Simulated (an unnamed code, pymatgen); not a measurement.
**BaSc₃: how the pattern answers Mg in place of Ba**

Space group Pm-3m (no. 221), a = 4.9498 Å.

| site | atom | x | y | z |
| --- | --- | --- | --- | --- |
| 1a | Ba | 0 | 0 | 0 |
| 3c | Sc | 1/2 | 0 | 1/2 |

The structure is made up (other elements in a known structure type) and was relaxed with DFT (PBE) in that symmetry; it need not be stable.

The pattern is calculated, not measured: kinematic powder X-ray diffraction, neutral independent atoms without anomalous dispersion, Lorentz-polarisation factor of an unpolarised beam without monochromator (pymatgen; no thermal factor).

Radiation: Cu Kα (mean) X-rays, λ = 1.54184 Å; lines of intensity 1 or more. Sites are counted in the order of the table. The series: Mg in place of Ba, at the fixed cell. At x = 0.5 the mixed sites hold 0.5 Ba, 0.5 Mg (multiplicity 1), and the other members scale with x.

The cell is held, so positions stay and only intensities move (strongest line of each pattern = 100). Lines of equal d are named together, the strongest family first.

```csv
2θ (°),hkl,x = 0,0.05,0.5
17.92,100,29.4,26.9,6.6
25.45,110,26.2,24.0,6.0
31.30,111,100.0,100.0,100.0
36.30,200,49.5,49.5,49.3
40.76,210,15.5,14.2,3.7
44.85,211,11.8,10.9,2.9
52.27,220,32.8,32.7,32.2
55.71,221+300,8.0,7.4,2.0
59.01,310,5.5,5.0,1.4
62.20,311,37.9,37.9,36.9
65.30,222,10.9,10.8,10.6
68.33,320,3.6,3.4,<1
71.29,321,6.5,6.0,1.7
77.07,400,5.0,5.0,4.8
79.91,322+410,4.9,4.5,1.3
82.72,411+330,3.4,3.1,<1
85.52,331,15.3,15.2,14.5
88.30,420,14.2,14.2,13.5
```

Among lines that reach an intensity of 2 and stay in both lists, at x = 0.5 100 falls most (29.4 to 6.6). Each list is scaled to its own strongest line, so a change of that line moves all others; ratios of lines are what counts.

The contrast between Ba and Mg is 44 electrons for X-rays and 0.30 fm for neutrons (5.07 and 5.375 fm).

Q: Read x from I(111) = 100.00, I(100) = 10.53.

The ratio I(111)/I(100) runs 3.403 at 0, 3.716 at 0.05, 15.175 at 0.5. The sample's 9.497 interpolates to 0.350 on a logarithmic scale of the ratio; the value used was 0.4, and the gap shows how far the curve bends between the points.

The same ends with neutrons of λ = 2.0775 Å (no thermal factor), 2θ from 10° to 90°, the lines of either list (24 at most); a dash means under 0.1:

| 2θ (°) | hkl | x = 0 | 0.5 |
| --- | --- | --- | --- |
| 24.23 | 100 | 6.0 | 5.7 |
| 34.53 | 110 | 6.1 | 5.8 |
| 42.63 | 111 | 94.2 | 94.2 |
| 49.63 | 200 | 54.4 | 54.4 |
| 55.97 | 210 | 5.3 | 5.0 |
| 61.87 | 211 | 4.5 | 4.3 |
| 72.82 | 220 | 61.3 | 61.3 |
| 78.04 | 221+300 | 4.2 | 4.0 |
| 83.16 | 310 | 3.1 | 3.0 |
| 88.22 | 311 | 100.0 | 100.0 |

Measured cost of this study's runs, whether or not they are used above (BaSc3), all on 4 threads of Arm Neoverse V2, shared host:

| program | run | level | atoms | k-mesh | cutoff | runs | wall time |
| --- | --- | --- | --- | --- | --- | --- | --- |
| pymatgen | X-ray powder pattern | – | – | – | – | 3 | 1.1 to 1.2 s each |
| pymatgen | neutron powder pattern | – | – | – | – | 2 | 1.1 s each |
| unnamed code | cell relaxation | PBE | 4 | 6×6×6 | 420 eV | 1 | 3.5 s |

[Logs are printed without paths, hosts, clocks, repeated set-up lines and the standing remarks that a program may print on its own settings, such as how far it seeks lower states.]

[A formula made up here can match a known compound.]
